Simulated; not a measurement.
**1T-HgBrI bilayer (like faces together) in a perpendicular field**

Wanted: the out-of-plane response of the 1T-HgBrI bilayer (like faces together). A positive field points along +c.

Main program and level: unnamed code; plane-wave DFT, PBE-D3(BJ), built-in PAW, in the first sound run; inputs show where later runs differ.

## (1) Set-up

The cell holds 6 atoms: 2 I, 2 Hg and 2 Br. Its edges and angles: a = 3.576 Å, b = 3.576 Å, c = 49.594 Å, α = 90.0°, β = 90.0°, γ = 120.0°. Regions: layer 1: 1T-HgBrI, 3 atoms (1 I, 1 Hg and 1 Br); layer 2: 1T-HgBrI, 3 atoms (1 I, 1 Hg and 1 Br). Vacuum lies along c.

## (2) Relaxing the slab

The starting cell is a guess, so the in-plane lattice and the atoms are relaxed first, with the slab cut off from its images along the normal.

The input, input.yaml:

```yaml
crystal:
  lattice:
    - [3.575914, 0.0, 0.0]
    - [-1.787957, 3.0968323657, 0.0]
    - [0.0, 0.0, 49.5935815373]
  atoms:
    - { symbol: I, position: [0.6666666667, 0.3333333333, 0.4063025774] }
    - { symbol: Hg, position: [0.0, 0.0, 0.4402505192] }
    - { symbol: Br, position: [0.3333333333, 0.6666666667, 0.4677377606] }
    - { symbol: I, position: [0.0, 0.0, 0.5936974226] }
    - { symbol: Hg, position: [0.3333333333, 0.6666666667, 0.5597494808] }
    - { symbol: Br, position: [0.6666666667, 0.3333333333, 0.5322622394] }
  periodic: [true, true, false]
kpoints:
  mp_grid: { grid: [12, 12, 1] }
hamiltonian:
  xc: pbe
  dispersion: d3bj
scf:
  occupations: { method: fermi_dirac, width: 0.05 }
  convergence: { dr2_threshold: 1.0e-09 }
relax:
  f_tol: 0.004
  max_steps: 90
  cell: {}
output:
  write_potential: true
  write_density: true
  volumetric_format: npy
```

The run is started by

```sh
$ dft run input.yaml --threads 4 --pin off --max-ram 12288MiB --backend cpu --events-out ev --progress --plain --runs-dir out
```

Numbers of over 12 decimals in the logs are rounded to 6 here.

Log:

```text
Warning: relax.cell: scf.convergence.dr2_threshold = 1e-9 eV is looser than the 1.61185340466e-10 eV advised for a relaxation that steers and ends on the stress (1e-10 eV for each atom of the cell: 6, times the square of relax.cell.stress_2d_tol = 0.05 N/m over 19.3 Å (the atoms' height at the walk's start and 5 Å past either face), 2.592e-2 GPa, over a crystal's default 0.05). What an SCF threshold leaves in a stress goes as its square root, and in the free energy as the threshold itself, and one threshold admits the most on a small cell: [figures from the program's tests cut] Set scf.convergence.dr2_threshold to 1.61185340466e-10 eV or tighter. [rest of the remark cut]
Engine: dft, x86_64-unknown-linux-gnu
Pseudopotentials: kind: paw
Pseudopotential: I, paw, valence charge 17, recommended cutoff 420 eV (normal), I.paw
Pseudopotential: Hg, paw, valence charge 20, recommended cutoff 420 eV (normal), Hg.paw
Pseudopotential: Br, paw, valence charge 7, recommended cutoff 420 eV (normal), Br.paw
Functional definition: PBE
  parameter kappa = 0.804
  parameter beta = 0.066725
  exchange = pbe_x(kappa = kappa, mu = beta*pi^2/3)
  correlation = pbe_c(beta = beta)
Crystal: 6 atoms, lattice volume = 549.200 Å³
Basis set: ecut = 420 eV, 10575 PW (Γ), exchange–correlation on 48×48×720 points (8 copies of the dense FFT grid, shifted against one another)
Bands: 53, of which v1, the nominal top of the filled ones, is band 44 counted from 1 (43 counted from 0)
Symmetry: 6 space group operations
Space group: P3m1 (ITA 156), of the structure as read, at distance tolerance 8.2e-5 Å
k-points: 19 of 144 (time reversal used)
Non-local potential: I, projectors of the file, l = 0: 2, l = 1: 2, l = 2: 2, l = 3: 2
Non-local potential: Hg, projectors of the file, l = 0: 3, l = 1: 2, l = 2: 2, l = 3: 1
Non-local potential: Br, projectors of the file, l = 0: 2, l = 1: 2, l = 2: 2
PAW form: soft (Blöchl's): semilocal exchange-correlation on the pseudo side does not see the compensation charge
PAW one-centre angular grid: I, 590 points (default); XC on 64 Gauss nodes
PAW one-centre angular grid: Hg, 590 points (default); XC on 64 Gauss nodes
PAW one-centre angular grid: Br, 110 points (default); XC on 64 Gauss nodes
Initial density: superposition of atomic densities (neutral atoms: chi_scale 0, normalization atom), corrected by the library's trained network
Initial wavefunctions: pseudopotential atomic-orbital guess
Functional: x = pbe(κ = 0.804, μ = 0.219515), c = pbe(β = 0.066725)
SCF iter   1: F=—  HF=-48216.734195 eV  |F-HF|=—  |Δ(HF+E_count)|=         —  Δρ=1.15e-3  dr2=3.80e-2  ethr=1.77e-3  ⟨swp⟩=19.1  Hψ=7680  notcnv=0  defer=32
preconditioner: auto → Resta (q_TF=auto, 2.011 Å⁻¹)  ε∞=1.9  [insulator: Δε(μ)=0.984 eV  Ē_g=12.080 eV  σ=0.050 eV  W_gap=1.00  n_scr=30 (ndim 8)  ℏωp=11.4 eV  f_vac=0.732  D(μ)=0.00/eV (n_scr^D=0)  ε∞_Penn≈1.9  vacuum switching on, ρ_ref=1.1e-2 e/Å³]
SCF iter   2: F=—  HF=-48216.742892 eV  |F-HF|=—  |Δ(HF+E_count)|=   8.70e-3  Δρ=9.07e-4  dr2=3.74e-2  ethr=4.32e-5  ⟨swp⟩=4.5  Hψ=2831  notcnv=0  defer=58
SCF iter   3: F=—  HF=-48216.738119 eV  |F-HF|=—  |Δ(HF+E_count)|=   4.77e-3  Δρ=4.53e-4  dr2=1.20e-3  ethr=4.26e-5  ⟨swp⟩=3.6  Hψ=1606  notcnv=0  defer=58
SCF iter   4: F=—  HF=-48216.738684 eV  |F-HF|=—  |Δ(HF+E_count)|=   5.65e-4  Δρ=1.90e-4  dr2=2.18e-4  ethr=1.36e-6  ⟨swp⟩=3.3  Hψ=2232  notcnv=0  defer=58
SCF iter   5: F=—  HF=-48216.738678 eV  |F-HF|=—  |Δ(HF+E_count)|=   5.79e-6  Δρ=7.99e-5  dr2=2.93e-5  ethr=2.47e-7  ⟨swp⟩=2.9  Hψ=1784  notcnv=0  defer=58
SCF iter   6: F=—  HF=-48216.738727 eV  |F-HF|=—  |Δ(HF+E_count)|=   4.88e-5  Δρ=2.11e-5  dr2=6.80e-6  ethr=3.33e-8  ⟨swp⟩=3.1  Hψ=2124  notcnv=0  defer=58
SCF iter   7: F=—  HF=-48216.738806 eV  |F-HF|=—  |Δ(HF+E_count)|=   7.94e-5  Δρ=8.90e-6  dr2=2.01e-6  ethr=7.73e-9  ⟨swp⟩=3.2  Hψ=1972  notcnv=0  defer=58
SCF iter   8: F=—  HF=-48216.738806 eV  |F-HF|=—  |Δ(HF+E_count)|=   1.28e-7  Δρ=5.22e-6  dr2=7.47e-7  ethr=2.28e-9  ⟨swp⟩=3.1  Hψ=1588  notcnv=0  defer=58
SCF iter   9: F=—  HF=-48216.738807 eV  |F-HF|=—  |Δ(HF+E_count)|=   6.66e-8  Δρ=1.95e-6  dr2=6.39e-8  ethr=8.49e-10  ⟨swp⟩=3.1  Hψ=1569  notcnv=0  defer=58
SCF iter  10: F=—  HF=-48216.738807 eV  |F-HF|=—  |Δ(HF+E_count)|=   3.33e-8  Δρ=4.45e-7  dr2=1.78e-9  ethr=7.26e-11  ⟨swp⟩=2.9  Hψ=1921  notcnv=0  defer=58
SCF iter  11: F=-48216.738807 eV  HF=-48216.738807 eV  |F-HF|=5.89e-10  |Δ(HF+E_count)|=   7.54e-9  Δρ=1.84e-7  dr2=3.62e-10  ethr=1.14e-12  ⟨swp⟩=13.1  Hψ=8234  notcnv=0
SCF 1 converged in 11 iterations: F = -48216.738807 eV  dr2 = 3.62e-10
  greatest PAW one-centre occupation: 1.000 electrons in one spin orbital (limit 2), on the Hg atom at site 1 (counted from 0), in its partial waves of l = 0
relax step   1: F+E_penalty+E_count = -48216.73880660 eV  Δ(F+E_penalty+E_count) = +0.000e0 eV  max|allowed force component| = 5.178e0 eV/Å  Δτ_max = 0.0000 Å  P = +51.423 N/m  Ω = 549.200 Å³  fix = [c, alpha, beta]  reactions: c +0.000 N/m  (11 SCF iters, accepted)
Crystal: 6 atoms, lattice volume = 573.989 Å³
Basis set: ecut = 420 eV, 11025 PW (Γ), exchange–correlation on 48×48×720 points (8 copies of the dense FFT grid, shifted against one another)
Initial density: handed on by an earlier stage of this run
Initial wavefunctions: those handed on with the density
iter 1 solved again at ethr=5.51e-5 eV; its pass at ethr=3.10e-3 eV (dr2=4.85e-2 eV) is discarded
SCF iter   1: F=—  HF=-48220.317623 eV  |F-HF|=—  |Δ(HF+E_count)|=         —  Δρ=3.43e-3  dr2=4.78e-2  ethr=5.51e-5  ⟨swp⟩=5.8  Hψ=8179  notcnv=0  defer=4
preconditioner: auto → Resta (q_TF=auto, 1.996 Å⁻¹)  ε∞=2.0  [insulator: Δε(μ)=0.538 eV  Ē_g=11.409 eV  σ=0.050 eV  W_gap=0.99  n_scr=48 (ndim 8)  ℏωp=11.2 eV  f_vac=0.725  D(μ)=0.01/eV (n_scr^D=0)  ε∞_Penn≈2.0  vacuum switching on, ρ_ref=9.4e-3 e/Å³]
SCF iter   2: F=—  HF=-48220.307628 eV  |F-HF|=—  |Δ(HF+E_count)|=   1.00e-2  Δρ=1.65e-3  dr2=7.78e-3  ethr=5.44e-5  ⟨swp⟩=3.0  Hψ=1746  notcnv=0  defer=2
SCF iter   3: F=—  HF=-48220.308203 eV  |F-HF|=—  |Δ(HF+E_count)|=   5.75e-4  Δρ=5.06e-4  dr2=3.85e-3  ethr=8.84e-6  ⟨swp⟩=3.3  Hψ=2159  notcnv=0  defer=6
SCF iter   4: F=—  HF=-48220.308207 eV  |F-HF|=—  |Δ(HF+E_count)|=   4.03e-6  Δρ=2.41e-4  dr2=2.26e-3  ethr=4.37e-6  ⟨swp⟩=3.4  Hψ=1882  notcnv=0  defer=6
SCF iter   5: F=—  HF=-48220.308016 eV  |F-HF|=—  |Δ(HF+E_count)|=   1.91e-4  Δρ=1.04e-4  dr2=2.21e-4  ethr=2.56e-6  ⟨swp⟩=2.2  Hψ=1178  notcnv=0  defer=6
SCF iter   6: F=—  HF=-48220.308032 eV  |F-HF|=—  |Δ(HF+E_count)|=   1.68e-5  Δρ=3.11e-5  dr2=2.35e-5  ethr=2.51e-7  ⟨swp⟩=3.6  Hψ=1967  notcnv=0  defer=7
[...]
relax step   9: F+E_penalty+E_count = -48222.44386022 eV  Δ(F+E_penalty+E_count) = -1.814e-5 eV  max|allowed force component| = 2.696e-4 eV/Å  Δτ_max = 0.0049 Å  P = +0.000 N/m  Ω = 728.551 Å³  energy of the carried Pulay correction = -1.062e-2 eV  fix = [c, alpha, beta]  reactions: c +0.000 N/m  (8 SCF iters, accepted)
relax step  10: F+E_penalty+E_count = -48222.50401683 eV  Δ(F+E_penalty+E_count) = -6.016e-2 eV  max|allowed force component| = 1.168e-3 eV/Å  Δτ_max = 0.0000 Å  P = +1.209 N/m  Ω = 728.551 Å³  fix = [c, alpha, beta]  reactions: c +0.000 N/m  stress off target by 1.21e0 N/m on what of the cell is left free  SCF on the basis re-selected at this cell (its energy is not comparable with the rows above)  (13 SCF iters)
relax step  11: F+E_penalty+E_count = -48222.52027859 eV  Δ(F+E_penalty+E_count) = -1.626e-2 eV  max|allowed force component| = 4.267e-2 eV/Å  Δτ_max = 0.0614 Å  P = +0.516 N/m  Ω = 745.838 Å³  energy of the carried Pulay correction = -7.060e-4 eV  fix = [c, alpha, beta]  reactions: c +0.000 N/m  (10 SCF iters, accepted)
relax step  12: F+E_penalty+E_count = -48222.52265981 eV  Δ(F+E_penalty+E_count) = -2.381e-3 eV  max|allowed force component| = 1.121e-3 eV/Å  Δτ_max = 0.0308 Å  P = +0.019 N/m  Ω = 754.621 Å³  energy of the carried Pulay correction = -1.067e-3 eV  fix = [c, alpha, beta]  reactions: c +0.000 N/m  (9 SCF iters, accepted)
iter 1 solved again at ethr=1.69e-6 eV; its pass at ethr=3.10e-3 eV (dr2=1.49e-3 eV) is discarded
SCF iter   1: F=—  HF=-48222.502086 eV  |F-HF|=—  |Δ(HF+E_count)|=         —  Δρ=2.40e-4  dr2=1.29e-5  ethr=1.69e-6  ⟨swp⟩=5.7  Hψ=10041  notcnv=0  defer=1
preconditioner: auto → Resta (q_TF=auto, 1.907 Å⁻¹)  ε∞=1.9  [insulator: Δε(μ)=1.446 eV  Ē_g=10.412 eV  σ=0.050 eV  W_gap=1.00  n_scr=108 (ndim 8)  ℏωp=9.7 eV  f_vac=0.729  D(μ)=0.00/eV (n_scr^D=0)  ε∞_Penn≈1.9  vacuum switching on, ρ_ref=7.9e-3 e/Å³]
SCF iter   2: F=—  HF=-48222.516549 eV  |F-HF|=—  |Δ(HF+E_count)|=   1.45e-2  Δρ=1.20e-4  dr2=3.46e-6  ethr=1.46e-8  ⟨swp⟩=3.8  Hψ=2676  notcnv=0  defer=1
SCF iter   3: F=—  HF=-48222.522254 eV  |F-HF|=—  |Δ(HF+E_count)|=   5.70e-3  Δρ=4.10e-5  dr2=2.65e-6  ethr=3.93e-9  ⟨swp⟩=3.8  Hψ=1941  notcnv=0  defer=3
SCF iter   4: F=—  HF=-48222.523397 eV  |F-HF|=—  |Δ(HF+E_count)|=   1.14e-3  Δρ=1.29e-5  dr2=8.60e-7  ethr=3.01e-9  ⟨swp⟩=3.1  Hψ=1556  notcnv=0  defer=8
SCF iter   5: F=—  HF=-48222.523566 eV  |F-HF|=—  |Δ(HF+E_count)|=   1.69e-4  Δρ=4.84e-6  dr2=8.34e-8  ethr=9.77e-10  ⟨swp⟩=2.3  Hψ=1298  notcnv=0  defer=8
SCF iter   6: F=—  HF=-48222.523610 eV  |F-HF|=—  |Δ(HF+E_count)|=   4.40e-5  Δρ=1.27e-6  dr2=6.77e-9  ethr=9.48e-11  ⟨swp⟩=2.9  Hψ=1520  notcnv=0  defer=11
SCF iter   7: F=—  HF=-48222.523616 eV  |F-HF|=—  |Δ(HF+E_count)|=   6.13e-6  Δρ=3.94e-7  dr2=7.52e-9  ethr=7.69e-12  ⟨swp⟩=3.1  Hψ=1836  notcnv=0  defer=12
iter 8 met the thresholds in force, and the SCF goes on: an eigenvalue changes by 5.83 meV, over its tolerance of 1.05 meV (output.eigenvalues, Limitations)
SCF iter   8: F=-48222.523617 eV  HF=-48222.523617 eV  |F-HF|=7.20e-8  |Δ(HF+E_count)|=   4.25e-7  Δρ=1.45e-7  dr2=1.55e-10  ethr=1.14e-12  ⟨swp⟩=34.4  Hψ=9174  notcnv=0
iter 9 met the thresholds in force, and the SCF goes on: an eigenvalue changes by 2.94 meV, over its tolerance of 1.01 meV (output.eigenvalues, Limitations)
SCF iter   9: F=-48222.523617 eV  HF=-48222.523617 eV  |F-HF|=5.73e-9  |Δ(HF+E_count)|=   6.60e-8  Δρ=3.80e-8  dr2=1.48e-11  ethr=1.00e-12  ⟨swp⟩=10.5  Hψ=5788  notcnv=0
Mixer restart at iter 9: flushing history
SCF iter  10: F=-48222.523617 eV  HF=-48222.523617 eV  |F-HF|=2.91e-11  |Δ(HF+E_count)|=   5.78e-9  Δρ=4.28e-8  dr2=1.11e-10  ethr=1.00e-12  ⟨swp⟩=9.0  Hψ=5596  notcnv=0
SCF 13 converged in 10 iterations: F = -48222.523617 eV  dr2 = 1.11e-10
relax step  13: F+E_penalty+E_count = -48222.52361659 eV  Δ(F+E_penalty+E_count) = -9.568e-4 eV  max|allowed force component| = 1.166e-3 eV/Å  Δτ_max = 0.0000 Å  P = +0.011 N/m  Ω = 754.621 Å³  fix = [c, alpha, beta]  reactions: c +0.000 N/m  stress off target by 1.08e-2 N/m on what of the cell is left free  SCF on the basis re-selected at this cell (its energy is not comparable with the rows above)  (10 SCF iters)
basis re-selected at this cell: Δ(F+E_penalty+E_count) = -9.568e-4 eV, ΔP = -0.008 N/m vs the last step (what re-selecting the basis moved, of the pressure what is left beyond the Pulay correction that the steps carried, after the strain that the cell walked since its last selection, with what the two solves' SCF thresholds leave and, on support functions, any second-order correction that the steps lacked; it is no m [...]
SCF converged after 10 iterations
an eigenvalue changed by more than its tolerance at an iteration that met the thresholds in force, so the SCF went on 2 times, its first undamped step at iteration 9: the last check found none over its tolerance
Free energy (F): -48222.523617 eV
Harris-Foulkes:  -48222.523617 eV  (|F-HF|=2.91e-11)
Internal energy: -48222.523617 eV  (E = F + TS)
E sigma→0 (E₀):  -48222.523617 eV
Entropy (-TS):   -0.000000 eV (-0.000 meV/atom)
Fermi energy:    -5.273205 eV
--- Per-component energies (eV) ---
  E_band       = -2875.873119
  E_kinetic    = 1846.710033
  E_local      = -387090.840824  (includes V_loc(G=0)·N_el)
  E_nonlocal   = 107.211983
  E_hartree    = 192490.112196
  E_xc         = -1221.439574
  E_vxc        = -982.980619  (∫ρ·V_xc dr)
  E_paw        = -34014.313893  (= ΣΔE_a)
  E_vpaw       = -1736.202636  (= ΣTr[D̂ρ^β])
  E_aug_tail   = 0.001878  (compensation charges beyond the density's cutoff)
  E_ewald      = 179661.610517
  E_disp       = -1.575932  (pairwise vdW)
  E_smearing   = -0.000000  (= −TS)
  E_closure    = -0.000000  (closes the sum)
  Σ components = -48222.523617   (vs F -48222.523617, Δ=0.00e0)
--- Forces (eV/Å), atoms counted from 1 ---
  atom   1  I     -0.00000000    -0.00000000     0.00102440
  atom   2  Hg     0.00000000    -0.00000000    -0.00116633
  atom   3  Br     0.00000000     0.00000000    -0.00059009
  atom   4  I      0.00000000    -0.00000000    -0.00105858
  atom   5  Hg    -0.00000000    -0.00000000     0.00067754
  atom   6  Br    -0.00000000     0.00000000     0.00111267
  max |Σ_I F_I| component: 4.01e-7 eV/Å
--- 2D stress c σ (N/m, compression-positive) ---
        0.010765       0.000000       0.000000
       -0.000000       0.010765      -0.000000
        0.000000      -0.000000       0.000000
  P = ½ c Tr σ = 0.0108 N/m
--- Band table (eV; the first three rows and the last of 19) ---
  k-point 0: bands = [... 40 lower, -6.0556, -6.0556, -6.0272, -6.0272, -4.5797, -3.9592, -1.5050, -1.4854, ... 5 higher]
  k-point 1: bands = [... 40 lower, -6.3088, -6.2773, -6.0938, -6.0621, -4.3558, -3.8794, -1.2339, -1.2161, ... 5 higher]
  k-point 2: bands = [... 40 lower, -6.8188, -6.6326, -6.1846, -6.1407, -3.9876, -3.7984, -0.9128, -0.7678, ... 5 higher]
  k-point 18: bands = [... 40 lower, -7.0372, -6.9391, -6.6543, -6.5378, -3.9460, -3.9423, -0.1347, -0.0756, ... 5 higher]
  the weakly bound empty levels are not read free of the cell's end (no_gap_told)
--- Relaxed structure (11 steps of the walk, 11 accepted, 2 SCFs on fresh bases) ---
  F+E_penalty+E_count = -48222.52361659 eV   max|allowed force component| = 1.166e-3 eV/Å   (the final SCF, on the basis selected at the relaxed cell)
  cell:  # Å, volume = 754.6206 Å³
    - [4.191662, 0, 0]
    - [-2.095831, 3.630086, 0]
    - [0, 0, 49.5935815373]
  atoms:
    - { symbol: I, position: [0.666667, 0.333333, 0.402762] }
    - { symbol: Hg, position: [0, 0, 0.438796] }
    - { symbol: Br, position: [0.333333, 0.666667, 0.470077] }
    - { symbol: I, position: [0, 0, 0.597244] }
    - { symbol: Hg, position: [0.333333, 0.666667, 0.561223] }
    - { symbol: Br, position: [0.666667, 0.333333, 0.529897] }
```

It took 4.6 min on 4 threads of Intel Xeon Platinum 8375C at 2.90GHz (Ice Lake), shared host; peak memory 1.6 GiB.

Step by step:

```csv
step,energy less that of the first step (eV),largest force component (eV/Å),volume (Å³)
1,0.0000,5.1777,549.20
2,-3.5693,2.0040,573.99
3,-5.0275,0.9084,630.79
4,-5.6060,0.2566,689.03
5,-5.6984,0.1414,725.28
6,-5.7022,0.0523,732.17
7,-5.7041,0.0651,728.38
8,-5.7050,0.0012,728.65
9,-5.7051,0.0003,728.55
10*,-5.7652,0.0012,728.55
11,-5.7815,0.0427,745.84
12,-5.7839,0.0011,754.62
13*,-5.7848,0.0012,754.62
```

Relaxation steps marked * repeat the geometry before them on a plane-wave basis chosen anew for their cell, so energy and pressure can jump there.

Forces are held to the 6 operations that the run works with; a distortion that breaks them can't arise in this run.

```csv
cell as run,before,after,change
a (Å),3.576,4.192,+17.2 %
b (Å),3.576,4.192,+17.2 %
```

The atoms that moved most (Å, along periodic axes as changes of fractional coordinates times the final cell, across vacuum about the mean position):

```csv
atom,dx,dy,dz,length
I4,0.000,0.000,0.176,0.176
I1,0.000,0.000,-0.176,0.176
Br6,0.000,0.000,-0.117,0.117
Br3,0.000,0.000,0.116,0.116
Hg5,0.000,0.000,0.073,0.073
Hg2,0.000,0.000,-0.072,0.072
```

The relaxed structure:

```cif
data_structure
_symmetry_space_group_name_H-M 'P 1'
_symmetry_Int_Tables_number 1
_cell_length_a 4.1917
_cell_length_b 4.1917
_cell_length_c 49.5936
_cell_angle_alpha 90.000
_cell_angle_beta 90.000
_cell_angle_gamma 120.000
_cell_volume 754.62
loop_
_atom_site_label
_atom_site_type_symbol
_atom_site_fract_x
_atom_site_fract_y
_atom_site_fract_z
_atom_site_occupancy
I1 I 0.66667 0.33333 0.40276 1
Hg2 Hg 0.00000 0.00000 0.43880 1
Br3 Br 0.33333 0.66667 0.47008 1
I4 I 0.00000 0.00000 0.59724 1
Hg5 Hg 0.33333 0.66667 0.56122 1
Br6 Br 0.66667 0.33333 0.52990 1
```

The lattice constant a goes from 3.576 to 4.192 Å.

(Part 1 of 3 ends here.)

[Logs are printed without paths, hosts, clocks, repeated set-up lines and the standing remarks that a program may print on its own settings, such as how far it seeks lower states.]

[Hosts, paths, dates, database ids (printed as entryN), source tags and the programs' standing remarks are cut or masked in the printed files.]

[Maps of the electrostatic potential energy from the program leave out the sawtooth potential of an applied field or a dipole correction, so their vacuum need not be flat; planar profiles and work functions include it.]
